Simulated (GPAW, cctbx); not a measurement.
## KCl under hydrostatic strain (PBE): the 020 structure factor

Question: how do the X-ray and electron structure factors of 020 follow the lattice constant, and does the bonding part keep its size?

KCl (Fm-3m, 8 atoms in the cube) is run at 7 fixed lattice constants; settings at the smallest: PBE, 600 eV, 6×6×6 k-points, Fermi–Dirac width 0.02 eV. All densities: GPAW, PBE, all-electron density rebuilt from PAW, static atoms, no spin–orbit coupling; “free” means superposed spherical PBE atoms. F and V are absolute values.

| a (Å) | d (Å) | F free (e) | F crystal (e) | ΔF (e) | V free (V) | V crystal (V) | Δρ at the bond midpoint (e/Å³) |
| --- | --- | --- | --- | --- | --- | --- | --- |
| 6.1248 | 3.0624 | 112.03 | 112.95 | +0.91 | 5.981 | 5.810 | +0.01 |
| 6.2205 | 3.1102 | 112.67 | 113.59 | +0.93 | 5.772 | 5.601 | +0.01 |
| 6.3034 | 3.1517 | 113.20 | 114.14 | +0.94 | 5.598 | 5.428 | +0.01 |
| 6.3800 | 3.1900 | 113.69 | 114.64 | +0.95 | 5.444 | 5.274 | +0.01 |
| 6.5459 | 3.2730 | 114.69 | 115.67 | +0.97 | 5.130 | 4.959 | +0.01 |
| 6.6352 | 3.3176 | 115.22 | 116.21 | +0.99 | 4.971 | 4.800 | +0.01 |

**Problem.** Fit |V(020)| of the crystal against a and predict it at a = 6.4629 Å.

Take x = a − 6.4. Least squares by hand for |V| = A + B·x, n = 6: Σx = -0.19020, Σy = 31.8720, Σx² = 0.194293, Σxy = -1.3816. B = (nΣxy − ΣxΣy)/(nΣx² − (Σx)²) = -1.9722, A = (Σy − BΣx)/n = 5.2495. Residuals: +0.018, -0.002, -0.012, -0.015, -0.003, +0.014 V.

At x = 0.0629 the line gives 5.125 V.

A parabola through the same points has an x² coefficient of +0.4788 (r.m.s. residual 0.000, against 0.012 for the line) and gives 5.113 V.

The withheld run gives 5.114 V: the line misses by +0.011 and the parabola by -0.001 V, on a range of 1.010 V across the series. Its full row: a (Å) 6.4629, d (Å) 3.2315, F free (e) 114.20, F crystal (e) 115.16, ΔF (e) +0.96, V free (V) 5.284, V crystal (V) 5.114, Δρ at the bond midpoint (e/Å³) +0.01.

|V| falls by 0.126 V, or 2.4 %, for each per cent of expansion. The bonding part ΔF goes from +0.91 e at the smallest cell to +0.99 e at the largest, so it grows as the cell expands. In V it is worth -2.9 to -3.4 %.

Wall times in the study that this comes from, which may hold more runs than are used here (KCl), on shared hosts:

| program | run | level | atoms | k-mesh | cutoff | hardware | runs | wall time |
| --- | --- | --- | --- | --- | --- | --- | --- | --- |
| GPAW | SCF and density | PBE | 2 | 6×6×6 | 600 eV | 4 MPI ranks of Arm Neoverse N1 | 7 | 8.5 to 10 s each |
| cctbx | structure factors | – | – | – | – | 1 thread of Arm Neoverse N1 | 7 | 0.46 to 0.5 s each |

Each time is that of one step. Some steps read the files of earlier runs, which need not all be listed here.
